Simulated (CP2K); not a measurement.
Two runs for the C K edge of cyclohexane. Run A: CP2K XAS_TDP, all-electron GAPW, PBEh(45%), aug-cc-pVDZ, TDA, no relativity. Run B differs in one setting.

First lines with a strength over 0.0015. A:

```csv
atom,energy (eV),states,"strength, one atom"
"C1 (bonded to 2 C and 2 H), 6 alike",283.63,1,0.0095
,284.10,1,0.0150
,284.69,1,0.0016
,285.17,1,0.0070
,286.08,1,0.0069
```

B:

```csv
atom,energy (eV),states,"strength, one atom"
"C1 (bonded to 2 C and 2 H), 6 alike",283.93,1,0.0095
,284.39,1,0.0150
,284.98,1,0.0016
,285.46,1,0.0070
,286.37,1,0.0068
```

Q: Which was it: GW2X switched on, the functional, the basis, scalar relativity switched on?

Scalar relativity switched on. Relativity shifts all lines of an element by nearly the same amount and keeps their strengths. Against PBEh(45%) in aug-cc-pVDZ, the leading line moves by +0.30 eV, to 283.93 eV.

What the underlying runs cost (CP2K, core-level spectrum, PBEh(45%), all-electron, C6H12, 18 atoms, basis aug-cc-pVDZ): 2 runs, 93 to 97 s each, on 2 threads of Arm Neoverse V2, shared host.

[Banner, clock and machine lines of the logs are left out without a mark of their own.]

[Logs are printed without paths, hosts, clocks, repeated set-up lines and the standing remarks that a program may print on its own settings, such as how far it seeks lower states.]

[Hosts, paths, dates, database ids (printed as entryN), source tags and the programs' standing remarks are cut or masked in the printed files.]
